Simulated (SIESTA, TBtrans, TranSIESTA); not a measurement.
## Transport through B chain with one bond drawn out by 0.3 Å, first of a series

How does the conductance change along a series of junctions, the first being B chain with one bond drawn out by 0.3 Å? The current runs along the third cell vector; the first and last atoms are layers of the leads.

Method: PBE, numerical atomic orbitals (DZP), PseudoDojo norm-conserving files converted to PSML; Green functions with half-infinite leads, in the first sound run; inputs show where later runs differ, in SIESTA 5.4.2, TranSIESTA 5.4.2 and TBtrans 5.4.2.

## Step 1: Starting point

The cell holds 14 atoms: 14 B. Its edges and angles: a = 9.000 Å, b = 9.000 Å, c = 22.000 Å, α = 90.0°, β = 90.0°, γ = 90.0°. Regions: left electrode layer, 5 atoms (5 B); scattering region, 4 atoms (4 B); right electrode layer, 5 atoms (5 B). Vacuum lies along a and b. The structure's axis is c.

Coordinates:

```xyz
14
Lattice="9.0000 0.0000 0.0000 0.0000 9.0000 0.0000 0.0000 0.0000 22.0000" Properties=species:S:1:pos:R:3
B     4.5000    4.5000    0.7750
B     4.5000    4.5000    2.3250
B     4.5000    4.5000    3.8750
B     4.5000    4.5000    5.4250
B     4.5000    4.5000    6.9750
B     4.5000    4.5000    8.5250
B     4.5000    4.5000   10.0750
B     4.5000    4.5000   11.9250
B     4.5000    4.5000   13.4750
B     4.5000    4.5000   15.0250
B     4.5000    4.5000   16.5750
B     4.5000    4.5000   18.1250
B     4.5000    4.5000   19.6750
B     4.5000    4.5000   21.2250
```

## Step 2: The electrode

First the electrode alone: a periodic run of one principal layer, saved for the self-energies. Its Fermi level is the reference for all that follows.

Contents of ELEC.fdf:

```
SystemLabel ELEC
NumberOfAtoms 5
NumberOfSpecies 1
%block ChemicalSpeciesLabel
  1 5 B
%endblock ChemicalSpeciesLabel
LatticeConstant 1.0 Ang
%block LatticeVectors
  9.000000 0.000000 0.000000
  0.000000 9.000000 0.000000
  0.000000 0.000000 7.750000
%endblock LatticeVectors
AtomicCoordinatesFormat Ang
%block AtomicCoordinatesAndAtomicSpecies
  4.500000 4.500000 0.775000 1
  4.500000 4.500000 2.325000 1
  4.500000 4.500000 3.875000 1
  4.500000 4.500000 5.425000 1
  4.500000 4.500000 6.975000 1
%endblock AtomicCoordinatesAndAtomicSpecies
XC.Functional GGA
XC.Authors PBE
PAO.BasisSize DZP
PAO.EnergyShift 0.01 Ry
PAO.SplitNorm 0.15
Mesh.Cutoff 250 Ry
ElectronicTemperature 300 K
Spin non-polarized
MaxSCFIterations 200
SCF.MustConverge true
SCF.DM.Tolerance 0.0001
SCF.H.Tolerance 0.001 eV
SCF.Mixer.Method Pulay
SCF.Mixer.Weight 0.1
SCF.Mixer.History 10
WriteMullikenPop 1
%block kgrid.MonkhorstPack
  1 0 0 0.0
  0 1 0 0.0
  0 0 40 0.0
%endblock kgrid.MonkhorstPack
Diag.ParallelOverK true
TS.HS.Save true
```

The run is started by

```sh
$ OMP_NUM_THREADS=1 mpirun -n 4 siesta ELEC.fdf > s0.lead.out
```

Output:

```text
[set-up: chosen lines alone; mixer, timer, moment and ruler lines and repeats of a warning are left out throughout]
                           *  WELCOME TO SIESTA  *
reinit: Reading from file ELEC.fdf
reinit: System Label: ELEC
%block PAO.Basis                 # Define Basis set
# WARNING: This information might be incomplete!
B                     2                    # Species label, number of l-shells
 n=2   0   2                         # n, l, Nzeta
   5.254      3.670
   1.000      1.000
 n=2   1   2 P   1                   # n, l, Nzeta, Polarization, NzetaPol
   6.393      4.475
   1.000      1.000
%endblock PAO.Basis
siesta: System type = chain
initatomlists: Number of atoms, orbitals, and projectors:      5    65    40
redata: Spin configuration                          = none
redata: Mesh Cutoff                                 =   250.0000 Ry
redata: Max. number of SCF Iter                     =      200
Total number of electrons:    15.000000
siesta: k-grid: Number of k-points = 21
Attempting to read DM from file... Failed...
InitMesh: MESH = 90 x 90 x 80 = 648000
InitMesh: Mesh cutoff (required, used) =   250.000   276.377 Ry
[...]
iscf     Eharris(eV)        E_KS(eV)     FreeEng(eV)     dDmax    Ef(eV) dHmax(eV)
   scf:    1     -394.602191     -389.364924     -389.370936  1.948836 -6.820269  3.508778
   scf:    2     -389.631370     -389.499556     -389.505564  0.010692 -6.609832  3.005781
   scf:    3     -390.184468     -389.899097     -389.905074  0.072857 -5.393946  0.082758
   scf:    4     -389.821547     -389.864872     -389.870856  0.032452 -5.870488  0.941140
   scf:    5     -389.923640     -389.899373     -389.905349  0.027869 -5.485421  0.012665
mix: Pulay -- inversion failed, > SVD [rank/size] 2 / 4
   scf:    6     -389.899382     -389.899378     -389.905354  0.000454 -5.479276  0.000195
   scf:    7     -389.899378     -389.899378     -389.905354  0.000003 -5.479296  0.000156
SCF Convergence by DM+H criterion
max |DM_out - DM_in|         :     0.0000028025
max |H_out - H_in|      (eV) :     0.0001559479
SCF cycle converged after 7 iterations
[...]
siesta: E_KS(eV) =             -389.8994
[...]
Max    0.000000    constrained
[...]
siesta: Final energy (eV):
siesta:  Band Struct. =    -141.135423
siesta:       Kinetic =     241.608302
siesta:       Hartree =     427.164389
siesta:         Edftu =       0.000000
siesta:       Eso     =       0.000000
siesta:    Ext. field =       0.000000
siesta:         Exch. =    -138.738372
siesta:         Corr. =     -15.221041
siesta:     Bulk bias =       0.000000
siesta:   Exch.-corr. =    -153.959413
siesta:  Ion-electron =   -1057.383753
siesta:       Ion-ion =     152.671097
siesta:       Ekinion =       0.000000
siesta: D3 dispersion =       0.000000
siesta:         Total =    -389.899378
siesta:         Fermi =      -5.479296
[...]
WARNING: BASIS_ENTHALPY and BASIS_HARRIS_ENTHALPY files are deprecated. They will be removed in future releases.
[...]
Mulliken Atomic Populations:
Atom #   charge [q] valence [e]  Species
     1    -0.000000    3.000000  B
     2    -0.000000    3.000000  B
     3     0.000000    3.000000  B
     4     0.000000    3.000000  B
     5     0.000000    3.000000  B
--------------------
 Total    -0.000000
[...]
Job completed
Job completed
```

Run time: 6.4 s. Hardware: 4 MPI ranks of Intel Xeon Platinum 8259CL at 2.50GHz (Skylake/Cascade Lake), shared host; peak memory 0.72 GiB.

Numbers from this step:

| Property | Result |
| --- | --- |
| free energy | -389.9054 eV |
| Fermi energy | -5.479 eV |
| orbitals | 65 |
| largest coupling past the next principal layer | 0 eV |

SIESTA lists orbital radii in bohr. The longest on the lead's atoms, 6.39 bohr, is 3.38 Å, so two such orbitals overlap up to 6.77 Å; the nearest atoms of layers two apart are 9.30 Å apart. The projectors of the pseudopotentials let the Hamiltonian reach a little farther than the overlap.

The open system couples each principal layer to its neighbours alone. The stored Hamiltonian has no element past the next layer.

## Step 3: The junction at zero bias, case stretch 0.3 Å

This step: PBE, numerical atomic orbitals (DZP), PseudoDojo norm-conserving files converted to PSML; open system by non-equilibrium Green functions (TranSIESTA 5.4.2).

The scattering region is made self-consistent with the leads attached; the density comes from a contour in the complex plane, and the charge is free to flow in or out.

Contents of DEV.fdf:

```
SystemLabel DEV
NumberOfAtoms 14
NumberOfSpecies 1
%block ChemicalSpeciesLabel
  1 5 B
%endblock ChemicalSpeciesLabel
LatticeConstant 1.0 Ang
%block LatticeVectors
  9.000000 0.000000 0.000000
  0.000000 9.000000 0.000000
  0.000000 0.000000 22.000000
%endblock LatticeVectors
AtomicCoordinatesFormat Ang
%block AtomicCoordinatesAndAtomicSpecies
  4.500000 4.500000 0.775000 1
  4.500000 4.500000 2.325000 1
  4.500000 4.500000 3.875000 1
  4.500000 4.500000 5.425000 1
  4.500000 4.500000 6.975000 1
  4.500000 4.500000 8.525000 1
  4.500000 4.500000 10.075000 1
  4.500000 4.500000 11.925000 1
  4.500000 4.500000 13.475000 1
  4.500000 4.500000 15.025000 1
  4.500000 4.500000 16.575000 1
  4.500000 4.500000 18.125000 1
  4.500000 4.500000 19.675000 1
  4.500000 4.500000 21.225000 1
%endblock AtomicCoordinatesAndAtomicSpecies
XC.Functional GGA
XC.Authors PBE
PAO.BasisSize DZP
PAO.EnergyShift 0.01 Ry
PAO.SplitNorm 0.15
Mesh.Cutoff 250 Ry
ElectronicTemperature 300 K
Spin non-polarized
MaxSCFIterations 200
SCF.MustConverge true
SCF.DM.Tolerance 0.002
SCF.H.Tolerance 0.03 eV
TS.SCF.DM.Tolerance 0.0001
TS.SCF.H.Tolerance 2.205e-04 Ry
SCF.Mixer.Method Pulay
SCF.Mixer.Weight 0.1
SCF.Mixer.History 10
WriteMullikenPop 1
%block kgrid.MonkhorstPack
  1 0 0 0.0
  0 1 0 0.0
  0 0 7 0.0
%endblock kgrid.MonkhorstPack
%block TS.Elecs
  Left
  Right
%endblock TS.Elecs
%block TS.Elec.Left
  HS ELEC.TSHS
  chemical-potential Left
  semi-inf-direction -A3
  electrode-position 1
  bulk true
  Eta 0.0001 eV
  Out-of-core true
  tbt.Out-of-core false
%endblock TS.Elec.Left
%block TS.Elec.Right
  HS ELEC.TSHS
  chemical-potential Right
  semi-inf-direction +A3
  electrode-position end -1
  bulk true
  Eta 0.0001 eV
  Out-of-core true
  tbt.Out-of-core false
%endblock TS.Elec.Right
%block TS.ChemPots
  Left
  Right
%endblock TS.ChemPots
%block TS.ChemPot.Left
  mu V/2
  contour.eq
    begin
      C-Left
      T-Left
    end
%endblock TS.ChemPot.Left
%block TS.Contour.C-Left
  part circle
  from -30.0 eV + V/2 to -10 kT + V/2
  points 25
  method g-legendre
%endblock TS.Contour.C-Left
%block TS.Contour.T-Left
  part tail
  from prev to inf
  points 10
  method g-fermi
%endblock TS.Contour.T-Left
%block TS.ChemPot.Right
  mu -V/2
  contour.eq
    begin
      C-Right
      T-Right
    end
%endblock TS.ChemPot.Right
%block TS.Contour.C-Right
  part circle
  from -30.0 eV - V/2 to -10 kT - V/2
  points 25
  method g-legendre
%endblock TS.Contour.C-Right
%block TS.Contour.T-Right
  part tail
  from prev to inf
  points 10
  method g-fermi
%endblock TS.Contour.T-Right
TS.Elecs.Neglect.Principal true
TS.Contours.Eq.Pole 2.5 eV
%block TS.Contours.nEq
  neq
%endblock TS.Contours.nEq
%block TS.Contour.nEq.neq
  part line
  from -|V|/2 - 5 kT to |V|/2 + 5 kT
  delta 0.02 eV
  method mid-rule
%endblock TS.Contour.nEq.neq
SaveElectrostaticPotential true
DM.UseSaveDM true
SolutionMethod transiesta
TS.Voltage 0 eV
TS.SCF.dQ.Converge false
TS.Contours.nEq.Eta 0.005 eV
```

The run is started by

```sh
$ OMP_NUM_THREADS=1 mpirun -n 4 siesta DEV.fdf > s0.scf0.out
```

Output:

```text
[set-up: chosen lines alone; mixer, timer, moment and ruler lines and repeats of a warning are left out throughout]
                           *  WELCOME TO SIESTA  *
reinit: Reading from file DEV.fdf
reinit: System Label: DEV
# WARNING: This information might be incomplete!
siesta: System type = chain
initatomlists: Number of atoms, orbitals, and projectors:     14   182   112
redata: Spin configuration                          = none
redata: Mesh Cutoff                                 =   250.0000 Ry
redata: Max. number of SCF Iter                     =      200
Total number of electrons:    42.000000
siesta: k-grid: Number of k-points = 4
ts: Voltage                                         =    0.0000 Volts
ts: Electronic temperature                          =  300.000000 K
ts: Solution method                                 =    BTD
ts:           >> Electrodes <<
ts: >> Left
ts:   Semi-infinite direction for electrode         = negative wrt. E3
ts:   Chemical shift                                =    0.000000 eV
ts:   Electronic temperature                        =  300.000000 K
ts:   Bulk H, S in electrode region                 =    T
ts: >> Right
ts:   Semi-infinite direction for electrode         = positive wrt. E3
ts:   Chemical shift                                =    0.000000 eV
ts:   Electronic temperature                        =  300.000000 K
ts:   Bulk H, S in electrode region                 =    T
ts:            >> Residual contour <<
ts:    Number of poles                              =   16
ts:          >> Equilibrium contour <<
 Left principal cell is perfect!
 Right principal cell is perfect!
Attempting to read DM, EDM from TSDE file... Failed...
Attempting to read DM from file... Failed...
transiesta: Initialization run using siesta
InitMesh: MESH = 90 x 90 x 216 = 1749600
InitMesh: Mesh cutoff (required, used) =   250.000   266.418 Ry
[...]
iscf     Eharris(eV)        E_KS(eV)     FreeEng(eV)     dDmax    Ef(eV) dHmax(eV)
   scf:    1    -1093.650559    -1085.995464    -1086.021519  1.954253 -6.699009  6.884118
   scf:    2    -1083.398027    -1088.271560    -1088.292639  0.072388 -6.707733  8.870996
   scf:    3    -1090.621531    -1089.775372    -1089.795823  0.010301 -6.573065  4.979348
   scf:    4    -1091.035793    -1090.525801    -1090.545026  0.026665 -6.180995  2.939806
   scf:    5    -1091.194176    -1090.903034    -1090.922053  0.030436 -5.705610  1.518313
   scf:    6    -1091.061024    -1090.999847    -1091.019013  0.013756 -5.536196  0.264753
   scf:    7    -1091.023233    -1091.014745    -1091.034016  0.006055 -5.490581  0.050608
   scf:    8    -1091.014030    -1091.015477    -1091.034806  0.002600 -5.506814  0.133215
   scf:    9    -1091.010993    -1091.013474    -1091.032842  0.001115 -5.506334  0.233001
   scf:   10    -1091.017935    -1091.016394    -1091.035701  0.001882 -5.529669  0.049127
   scf:   11    -1091.016506    -1091.016504    -1091.035796  0.000566 -5.525881  0.049536
   scf:   12    -1091.016637    -1091.016599    -1091.035886  0.000331 -5.531313  0.008618
SCF Convergence by DM+H criterion
max |DM_out - DM_in|         :     0.0003314575
max |H_out - H_in|      (eV) :     0.0086184515
SCF cycle converged after 12 iterations
[...]
*  WELCOME TO TRANSIESTA  *
[...]
transiesta: Charge distribution, target =     42.00000
Total charge                  [Q]  :     42.00000
Device                        [D]  :     10.53174
Left                          [E1] :    13.67644
Left                 / device [C1] :     1.38983
Right                         [E2] :    13.67644
Right                / device [C2] :     1.38983
Other                         [O]  :      1.33571
Excess charge                [dQ]  : -9.94760E-14
ts-q:         D        E1        C1        E2        C2         dQ
ts-q:    10.275    13.676     1.326    13.676     1.326 -0.384E+00
[...]
iscf     Eharris(eV)        E_KS(eV)     FreeEng(eV)     dDmax    Ef(eV) dHmax(eV)
ts-scf:    1    -1595.519091    -1600.641349    -1600.641349  0.178804 -5.531313  2.166663
ts-q:    11.342    13.676     1.525    13.676     1.525  0.108E+01
ts-scf:    2    -1619.784618    -1613.119576    -1613.119576  0.374252 -5.531313  6.152429
ts-q:    10.578    13.676     1.439    13.676     1.439  0.145E+00
ts-scf:    3    -1598.321174    -1606.376095    -1606.376095  0.309145 -5.531313  0.791720
ts-q:    10.517    13.676     1.417    13.676     1.417  0.392E-01
ts-scf:    4    -1604.166152    -1605.282402    -1605.282402  0.030031 -5.531313  0.242601
ts-q:    10.479    13.676     1.402    13.676     1.402 -0.272E-01
ts-scf:    5    -1603.974735    -1604.636263    -1604.636263  0.018909 -5.531313  0.157928
ts-q:    10.518    13.676     1.412    13.676     1.413  0.321E-01
ts-scf:    6    -1605.976371    -1605.308402    -1605.308402  0.020316 -5.531313  0.209372
ts-q:    10.514    13.676     1.411    13.676     1.411  0.244E-01
ts-scf:    7    -1605.147328    -1605.228130    -1605.228130  0.003037 -5.531313  0.151019
ts-q:    10.460    13.676     1.392    13.676     1.392 -0.666E-01
ts-scf:    8    -1603.242249    -1604.250755    -1604.250755  0.027640 -5.531313  0.365097
ts-q:    10.496    13.676     1.406    13.676     1.406 -0.397E-02
ts-scf:    9    -1605.622435    -1604.937121    -1604.937121  0.019223 -5.531313  0.012985
ts-q:    10.497    13.676     1.405    13.676     1.405 -0.340E-02
ts-scf:   10    -1604.936033    -1604.936554    -1604.936554  0.001287 -5.531313  0.005113
ts-q:    10.497    13.676     1.405    13.676     1.405 -0.384E-02
ts-scf:   11    -1604.929944    -1604.933269    -1604.933269  0.000233 -5.531313  0.007231
ts-q:    10.498    13.676     1.406    13.676     1.406 -0.242E-02
ts-scf:   12    -1604.962275    -1604.947709    -1604.947709  0.000401 -5.531313  0.000747
ts-q:    10.498    13.676     1.406    13.676     1.406 -0.252E-02
ts-scf:   13    -1604.945656    -1604.946688    -1604.946688  0.000042 -5.531313  0.000083
SCF Convergence by DM+H criterion
max |DM_out - DM_in|         :     0.0000419516
max |H_out - H_in|      (eV) :     0.0000825462
     Q(TS) - Q(dev)          :    -0.0025244019
SCF cycle converged after 13 iterations
[...]
siesta: E_KS(eV) =            -1090.7386
[...]
Max    4.863502    constrained
[...]
Max    4.863502    constrained
[...]
transiesta: Charge distribution, target =     42.00000
Total charge                  [Q]  :     41.99748
Device                        [D]  :     10.49764
Left                          [E1] :    13.67644
Left                 / device [C1] :     1.40562
Right                         [E2] :    13.67644
Right                / device [C2] :     1.40562
Other                         [O]  :      1.33571
Excess charge                [dQ]  : -2.52440E-03
[...]
siesta: Final energy (eV):
siesta:  Band Struct. =    -396.889283
siesta:       Kinetic =     671.252885
siesta:       Hartree =    1174.829000
siesta:         Edftu =       0.000000
siesta:       Eso     =       0.000000
siesta:    Ext. field =       0.000000
siesta:         Exch. =    -386.327891
siesta:         Corr. =     -42.462831
siesta:     Bulk bias =       0.000000
siesta:   Exch.-corr. =    -428.790722
siesta:  Ion-electron =   -2917.595385
siesta:       Ion-ion =     409.565651
siesta:       Ekinion =       0.000000
siesta: D3 dispersion =       0.000000
siesta:         Total =   -1090.738571
ts:         E-dN  =       0.000000
ts:     Band Stru =    -131.344290
ts:       Kinetic =     200.016914
ts:      Ion-elec =   -2960.567531
ts:         Total =   -1604.946688
siesta:         Fermi =      -5.531313
siesta: Atomic forces (eV/Ang):
siesta:      1    0.000000    0.000000    0.029303
siesta:      2   -0.000000    0.000000    0.003932
siesta:      3   -0.000000   -0.000000   -0.072022
siesta:      4   -0.000000   -0.000000    0.120861
siesta:      5   -0.000000    0.000000    0.219298
siesta:      6   -0.000000   -0.000000   -0.169104
siesta:      7    0.000000    0.000000    4.863499
siesta:      8   -0.000000   -0.000000   -4.863502
siesta:      9    0.000000   -0.000000    0.169103
siesta:     10    0.000000    0.000000   -0.219296
siesta:     11    0.000000    0.000000   -0.120858
siesta:     12    0.000000    0.000000    0.072024
siesta:     13    0.000000   -0.000000   -0.003932
siesta:     14   -0.000000   -0.000000   -0.029305
siesta: ----------------------------------------
siesta:    Tot    0.000000    0.000000    0.000000
[...]
WARNING: BASIS_ENTHALPY and BASIS_HARRIS_ENTHALPY files are deprecated. They will be removed in future releases.
[...]
Mulliken Atomic Populations:
Atom #   charge [q] valence [e]  Species
     1    -0.000241    3.000241  B
     2    -0.002897    3.002897  B
     3    -0.000355    3.000355  B
     4     0.001154    2.998846  B
     5    -0.044767    3.044767  B
     6    -0.041393    3.041393  B
     7     0.089762    2.910238  B
     8     0.089762    2.910238  B
     9    -0.041394    3.041394  B
    10    -0.044767    3.044767  B
    11     0.001154    2.998846  B
    12    -0.000355    3.000355  B
    13    -0.002897    3.002897  B
    14    -0.000241    3.000241  B
--------------------
 Total     0.002524
[...]
dhscf: Vacuum level (max, mean) =   -0.146244   -0.181071 eV
[...]
Job completed
Job completed
```

It took 34 s on 4 MPI ranks; peak memory 0.91 GiB.

This step gave:

```
orbitals                         : 182
excess charge of the open region : -0.00252 e
```

The open region is not held to a fixed charge; it ends 0.0025 electron under neutrality, which is small. The largest force on an atom between the electrode layers and over 3 Å from them is 4.9 eV/Å, so this geometry lies far from its minimum at this level.

[end of part 1 of 5]

[Logs are printed without paths, hosts, clocks, repeated set-up lines and the standing remarks that a program may print on its own settings, such as how far it seeks lower states.]

[Hosts, paths, dates, database ids (printed as entryN), source tags and the programs' standing remarks are cut or masked in the printed files.]

[The hand estimate by Mott's formula is printed only where it lies within 25 % of the full integral.]
